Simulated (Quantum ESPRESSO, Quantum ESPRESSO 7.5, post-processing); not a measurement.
## 1T-VSe2, 1 layer: vacuum convergence

Which setting serves for 1T-VSe2, 1 layer? The runs below step through one kind of setting.

Calculated with Quantum ESPRESSO 7.5; plane-wave DFT, PBE, GBRV ultrasoft pseudopotentials.

This is a report of a sequence of runs, with most program output left out.

## (1) The starting structure

The cell holds 3 atoms: 2 Se and 1 V. Its edges and angles: a = 3.330 Å, b = 3.330 Å, c = 27.492 Å, α = 90.0°, β = 90.0°, γ = 120.0°. It derives from VSe2. Vacuum lies along c.

## (2) Ground state: 24 Å of vacuum

The first run is the reference of the series.

File c0.in:

```
&control
  prefix = 'c0'
  outdir = './out'
  pseudo_dir = './pseudo'
  calculation = 'scf'
  tprnfor = .true.
/
&system
  ibrav = 0
  nat = 3
  ntyp = 2
  ecutwfc = 40
  ecutrho = 200
  occupations = 'smearing'
  smearing = 'fd'
  degauss = 0.004
  nspin = 2
  starting_magnetization(2) = 0.17
/
&electrons
  conv_thr = 1e-07
  mixing_beta = 0.4
  electron_maxstep = 120
  mixing_mode = 'local-TF'
/
ATOMIC_SPECIES
  Se  78.9710  se_pbe_v1.uspp.F.UPF
  V   50.9415  v_pbe_v1.4.uspp.F.UPF
CELL_PARAMETERS angstrom
  3.33000000000000 0.00000000000000 0.00000000000000
  -1.66500000000000 2.88386459460218 0.00000000000000
  0.00000000000000 0.00000000000000 27.49176688798093
ATOMIC_POSITIONS crystal
  Se  0.666666666667 0.333333333333 0.436494316604
  V   0.000000000000 0.000000000000 0.500000000000
  Se  0.333333333333 0.666666666667 0.563505683396
K_POINTS automatic
  12 12 1 0 0 0
```

Command:

```console
> OMP_NUM_THREADS=1 mpirun -n 4 pw.x -nk 4 -in c0.in > c0.out
```

Run time: 62 s. Hardware: 4 MPI ranks of Intel Xeon Platinum 8488C (Sapphire Rapids), shared host; peak memory 0.8 GiB.

This step gave:

- free energy: -3162.1292 eV
- energy at zero smearing: -3162.1216 eV
- Fermi energy: -1.761 eV
- magnetization: 0.74 μB
- absolute magnetization: 1.07 μB
- site moments: -0.0611, 0.7744, -0.0611 μB

The program's own clock; routines nest. Time by routine:

```tsv
routine	wall time (s)	calls
PWSCF	61.33	1
electrons	56.61	1
c_bands	27.76	17
cegterg	18.23	170
h_psi	13.75	529
sum_band	11.55	17
vloc_psi	11.02	529
fftw	9.44	16228
mix_rho	8.45	17
newd	5.76	17
v_of_rho	3.32	17
init_run	3.19	1
ffts	2.8	1911
calbec	2.06	739
```

The run needed 16 iterations to bring the estimated error under 1e-07 Ry; the largest force on any atom, held or free, is 1.65 eV/Å, so this geometry is far from relaxed and its levels are not those of the real material. The cell keeps a moment of 0.7 μB.

## (3) Electrostatic potential

The vacuum level is read from the electrostatic potential (plot_num = 11), averaged over planes.

File c0.pot.in:

```
&inputpp
  prefix = 'c0'
  outdir = './out'
  filplot = 'c0.pot.dat'
  plot_num = 11
/
```

Command:

```console
> OMP_NUM_THREADS=1 mpirun -n 4 pp.x -in c0.pot.in > c0.pot.out
```

Wall time 2.1 s (4 MPI ranks); peak memory 0.23 GiB.

Read from the output:

```
potential in the middle of the vacuum, over the Fermi level : 4.914 eV
```

Electrostatic potential energy of an electron; zero at the Fermi level. Potential energy, planar mean against z:

z (Å), potential energy, planar mean (eV) and a bar from the least value:
```
        0        4.9 ##############################
        1        4.9 ##############################
        2        4.9 ##############################
        3        4.9 ##############################
        4        4.9 ##############################
        5        4.9 ##############################
        6        4.9 ##############################
        7        4.9 ##############################
        8        4.9 ##############################
        9        4.9 ##############################
       10        4.8 ##############################
       11        2.3 ##########################
       12      -15.7 
       13       -3.5 ##################
       14      -11.6 ######
       15       -7.8 ###########
       16       -6.2 ##############
       17        4.3 #############################
       18        4.9 ##############################
       19        4.9 ##############################
       20        4.9 ##############################
       21        4.9 ##############################
       22        4.9 ##############################
       23        4.9 ##############################
       24        4.9 ##############################
       25        4.9 ##############################
       26        4.9 ##############################
       27        4.9 ##############################
```

Inside the slab this potential holds the local part of the pseudopotentials, which can be repulsive at the nuclei; only its value in the vacuum has a meaning of its own.

## (4) Ground state: 18 Å of vacuum

c2.in, as its differences from the input of step 2:

```diff
@@ -1,3 +1,3 @@
 &control
-  prefix = 'c0'
+  prefix = 'c2'
   outdir = './out'
@@ -31,7 +31,7 @@
   -1.66500000000000 2.88386459460218 0.00000000000000
-  0.00000000000000 0.00000000000000 27.49176688798093
+  0.00000000000000 0.00000000000000 21.49176688798093
 ATOMIC_POSITIONS crystal
-  Se  0.666666666667 0.333333333333 0.436494316604
+  Se  0.666666666667 0.333333333333 0.418765011128
   V   0.000000000000 0.000000000000 0.500000000000
-  Se  0.333333333333 0.666666666667 0.563505683396
+  Se  0.333333333333 0.666666666667 0.581234988872
 K_POINTS automatic
```

Command:

```console
> OMP_NUM_THREADS=1 mpirun -n 4 pw.x -nk 4 -in c2.in > c2.out
```

Run time: 45 s. Hardware: 4 MPI ranks; peak memory 0.66 GiB; 3 min of CPU time.

Numbers from this step:

| Property | Result |
| --- | --- |
| Fermi energy | -0.8808 eV |
| site moments | -0.0614, 0.7762, -0.0614 μB |

The program's own clock; routines nest. Time by routine:

```tsv
routine	wall time (s)	calls
PWSCF	44.06	1
electrons	39.79	1
c_bands	20.03	16
cegterg	13.42	160
h_psi	10.46	509
vloc_psi	8.42	509
sum_band	8.18	16
fftw	7.34	15614
mix_rho	5.2	16
newd	4.06	16
init_run	3.39	1
v_of_rho	2.5	16
ffts	2.12	1566
fft	1.61	415
```

## (5) Potential by pp.x

File c2.pot.in:

```
&inputpp
  prefix = 'c2'
  outdir = './out'
  filplot = 'c2.pot.dat'
  plot_num = 11
/
```

Command:

```console
> OMP_NUM_THREADS=1 mpirun -n 4 pp.x -in c2.pot.in > c2.pot.out
```

Run time: 2.1 s. Hardware: 4 MPI ranks; peak memory 0.22 GiB; 7.1 s of CPU time.

Counted from each run's own zero (the Fermi level), the vacuum level differs from the first run's by +0 meV.

## (6) SCF with pw.x: 14 Å of vacuum

c4.in, as its differences from the input of step 4:

```diff
@@ -1,3 +1,3 @@
 &control
-  prefix = 'c2'
+  prefix = 'c4'
   outdir = './out'
@@ -31,7 +31,7 @@
   -1.66500000000000 2.88386459460218 0.00000000000000
-  0.00000000000000 0.00000000000000 21.49176688798093
+  0.00000000000000 0.00000000000000 17.49176688798093
 ATOMIC_POSITIONS crystal
-  Se  0.666666666667 0.333333333333 0.418765011128
+  Se  0.666666666667 0.333333333333 0.400188273994
   V   0.000000000000 0.000000000000 0.500000000000
-  Se  0.333333333333 0.666666666667 0.581234988872
+  Se  0.333333333333 0.666666666667 0.599811726006
 K_POINTS automatic
```

Command:

```console
> OMP_NUM_THREADS=1 mpirun -n 4 pw.x -nk 4 -in c4.in > c4.out
```

The job ended after 39 s (4 MPI ranks; peak memory 0.57 GiB).

Read from the output:

```
energy at zero smearing : -3162.1215 eV
Fermi energy            : 0.041 eV
site moments            : -0.0611, 0.7746, -0.0611 μB
```

The program's own clock; routines nest. Time by routine:

```tsv
routine	wall time (s)	calls
PWSCF	37.87	1
electrons	35.07	1
c_bands	18.17	15
cegterg	11.75	150
h_psi	8.81	484
sum_band	7.2	15
vloc_psi	6.99	484
fftw	6.4	14692
mix_rho	4.15	15
newd	3.43	15
v_of_rho	2.29	15
init_run	1.75	1
calbec	1.4	674
ffts	1.34	1395
```

## (7) Electrostatic potential

File c4.pot.in:

```
&inputpp
  prefix = 'c4'
  outdir = './out'
  filplot = 'c4.pot.dat'
  plot_num = 11
/
```

Command:

```console
> OMP_NUM_THREADS=1 mpirun -n 4 pp.x -in c4.pot.in > c4.pot.out
```

The job ended after 1.8 s (4 MPI ranks; peak memory 0.11 GiB; 6.2 s of CPU time).

This step gave:

```
potential in the middle of the vacuum, over the Fermi level : 4.915 eV
```

Counted from each run's own zero (the Fermi level), the vacuum level differs from the first run's by +0 meV.

## (8) Self-consistent run: 12 Å of vacuum

c6.in, as its differences from the input of step 6:

```diff
@@ -1,3 +1,3 @@
 &control
-  prefix = 'c4'
+  prefix = 'c6'
   outdir = './out'
@@ -31,7 +31,7 @@
   -1.66500000000000 2.88386459460218 0.00000000000000
-  0.00000000000000 0.00000000000000 17.49176688798093
+  0.00000000000000 0.00000000000000 15.49176688798093
 ATOMIC_POSITIONS crystal
-  Se  0.666666666667 0.333333333333 0.400188273994
+  Se  0.666666666667 0.333333333333 0.387302497087
   V   0.000000000000 0.000000000000 0.500000000000
-  Se  0.333333333333 0.666666666667 0.599811726006
+  Se  0.333333333333 0.666666666667 0.612697502913
 K_POINTS automatic
```

Command:

```console
> OMP_NUM_THREADS=1 mpirun -n 4 pw.x -nk 4 -in c6.in > c6.out
```

Wall time 27 s (4 MPI ranks); peak memory 0.54 GiB; 1.8 min of CPU time.

Read from the output:

| Quantity | Value |
| --- | --- |
| energy at zero smearing | -3162.1216 eV |
| Fermi energy | 0.6806 eV |
| site moments | -0.0609, 0.7737, -0.0609 μB |

The program's own clock; routines nest. Time by routine:

```tsv
routine	wall time (s)	calls
PWSCF	26	1
electrons	22.92	1
c_bands	12.01	14
cegterg	8.01	140
h_psi	5.99	465
vloc_psi	4.65	465
sum_band	4.53	14
fftw	4.35	13724
mix_rho	2.86	14
init_run	2.05	1
newd	1.95	14
v_of_rho	1.69	14
ffts	1.44	1212
calbec	1.03	645
```

## (9) Electrostatic potential

File c6.pot.in:

```
&inputpp
  prefix = 'c6'
  outdir = './out'
  filplot = 'c6.pot.dat'
  plot_num = 11
/
```

Command:

```console
> OMP_NUM_THREADS=1 mpirun -n 4 pp.x -in c6.pot.in > c6.pot.out
```

Wall time 1.5 s (4 MPI ranks); peak memory 0.11 GiB.

Counted from each run's own zero (the Fermi level), the vacuum level differs from the first run's by +1 meV.

## (10) SCF with pw.x: 10 Å of vacuum

c8.in, as its differences from the input of step 8:

```diff
@@ -1,3 +1,3 @@
 &control
-  prefix = 'c6'
+  prefix = 'c8'
   outdir = './out'
@@ -31,7 +31,7 @@
   -1.66500000000000 2.88386459460218 0.00000000000000
-  0.00000000000000 0.00000000000000 15.49176688798093
+  0.00000000000000 0.00000000000000 13.49176688798093
 ATOMIC_POSITIONS crystal
-  Se  0.666666666667 0.333333333333 0.387302497087
+  Se  0.666666666667 0.333333333333 0.370596382336
   V   0.000000000000 0.000000000000 0.500000000000
-  Se  0.333333333333 0.666666666667 0.612697502913
+  Se  0.333333333333 0.666666666667 0.629403617664
 K_POINTS automatic
```

Command:

```console
> OMP_NUM_THREADS=1 mpirun -n 4 pw.x -nk 4 -in c8.in > c8.out
```

It took 19 s on 4 MPI ranks; peak memory 0.49 GiB; 76 s of CPU time.

Numbers from this step:

```
free energy             : -3162.1291 eV
energy at zero smearing : -3162.1215 eV
Fermi energy            : 1.510 eV
site moments            : -0.061, 0.7736, -0.061 μB
```

The program's own clock; routines nest. Time by routine:

```tsv
routine	wall time (s)	calls
PWSCF	18.55	1
electrons	15.52	1
c_bands	8.73	12
cegterg	5.37	120
h_psi	4.1	411
vloc_psi	3.2	411
sum_band	3.18	12
fftw	3.01	11924
init_run	2.24	1
mix_rho	1.42	12
newd	1.41	12
v_of_rho	1.05	12
fft	0.89	315
hinit0	0.84	1
```

## (11) Potential by pp.x

File c8.pot.in:

```
&inputpp
  prefix = 'c8'
  outdir = './out'
  filplot = 'c8.pot.dat'
  plot_num = 11
/
```

Command:

```console
> OMP_NUM_THREADS=1 mpirun -n 4 pp.x -in c8.pot.in > c8.pot.out
```

The job ended after 1.9 s (4 MPI ranks; peak memory 0.11 GiB; 6.4 s of CPU time).

Counted from each run's own zero (the Fermi level), the vacuum level differs from the first run's by +1 meV.

## (12) SCF with pw.x: 8 Å of vacuum

c10.in, as its differences from the input of step 10:

```diff
@@ -1,3 +1,3 @@
 &control
-  prefix = 'c8'
+  prefix = 'c10'
   outdir = './out'
@@ -31,7 +31,7 @@
   -1.66500000000000 2.88386459460218 0.00000000000000
-  0.00000000000000 0.00000000000000 13.49176688798093
+  0.00000000000000 0.00000000000000 11.49176688798093
 ATOMIC_POSITIONS crystal
-  Se  0.666666666667 0.333333333333 0.370596382336
+  Se  0.666666666667 0.333333333333 0.348075281982
   V   0.000000000000 0.000000000000 0.500000000000
-  Se  0.333333333333 0.666666666667 0.629403617664
+  Se  0.333333333333 0.666666666667 0.651924718018
 K_POINTS automatic
```

Command:

```console
> OMP_NUM_THREADS=1 mpirun -n 4 pw.x -nk 4 -in c10.in > c10.out
```

Run time: 16 s. Hardware: 4 MPI ranks; peak memory 0.45 GiB.

Numbers from this step:

| Quantity | Value |
| --- | --- |
| free energy | -3162.1285 eV |
| energy at zero smearing | -3162.1209 eV |
| Fermi energy | 2.632 eV |
| absolute magnetization | 1.08 μB |
| site moments | -0.0623, 0.7805, -0.0623 μB |

The program's own clock; routines nest. Time by routine:

```tsv
routine	wall time (s)	calls
PWSCF	15.42	1
electrons	12.82	1
c_bands	7.06	12
cegterg	5.24	120
h_psi	3.91	418
vloc_psi	3.01	418
fftw	2.89	11850
sum_band	2.57	12
init_run	1.87	1
mix_rho	1.37	12
v_of_rho	1.13	12
newd	0.83	12
hinit0	0.82	1
fft	0.81	315
```

## (13) Electrostatic potential

File c10.pot.in:

```
&inputpp
  prefix = 'c10'
  outdir = './out'
  filplot = 'c10.pot.dat'
  plot_num = 11
/
```

Command:

```console
> OMP_NUM_THREADS=1 mpirun -n 4 pp.x -in c10.pot.in > c10.pot.out
```

The job ended after 1.5 s (4 MPI ranks; peak memory 0.11 GiB; 4.9 s of CPU time).

Read from the output:

| Quantity | Value |
| --- | --- |
| potential in the middle of the vacuum, over the Fermi level | 4.907 eV |

Counted from each run's own zero (the Fermi level), the vacuum level differs from the first run's by -7 meV.

## (14) The series side by side

All levels:

```tsv
level	vacuum level over the Fermi level (eV)	its change from the first (meV)	energy from the first (meV an atom)	SCF iterations	wall time (s)	peak memory (GiB)	CPU time (s)
24 Å of vacuum	4.914	0	0	16	62.14	0.8	247.4
18 Å of vacuum	4.915	0.1953	0.003832	15	44.84	0.66	178.2
14 Å of vacuum	4.915	0.4131	0.01474	14	38.64	0.57	153.4
12 Å of vacuum	4.915	0.9371	0.006531	13	26.82	0.54	106.1
10 Å of vacuum	4.915	0.6633	0.02816	11	19.34	0.49	76.28
8 Å of vacuum	4.907	-6.943	0.2289	11	16.21	0.45	63.77
```

## (15) What came out

| Item | Value |
| --- | --- |
| vacuum level over the Fermi level, 24 Å of vacuum | 4.914 eV |
| cheapest step of the main series that, with all steps before it, keeps the vacuum level within 20 meV of the first | 8 Å of vacuum: -7 meV, 64 s of CPU time against 4.1 min |
| setting with the largest shift of the level | 8 Å of vacuum: -7 meV |

What this shows: The cheapest step of the main series that, with all steps before it, keeps the vacuum level within 20 meV of the first is 8 Å of vacuum: -7 meV, 64 s of CPU time against 4.1 min. Over the series the energy moves by up to 0.229 meV an atom and the vacuum level by up to 7 meV. The level is read in the middle of the vacuum, where a short gap still holds the tails of both faces. The times come from a shared host and are rough. Peak memory is sampled during the run and can miss the peak. The geometry is as built, not relaxed.

[Logs are printed without paths, hosts, clocks, repeated set-up lines and the standing remarks that a program may print on its own settings, such as how far it seeks lower states.]

[Hosts, paths, dates, database ids (printed as entryN), source tags and the programs' standing remarks are cut or masked in the printed files.]

[Maps of the electrostatic potential energy from the unnamed code leave out the sawtooth potential of an applied field or a dipole correction, so their vacuum need not be flat; planar profiles and work functions include it.]
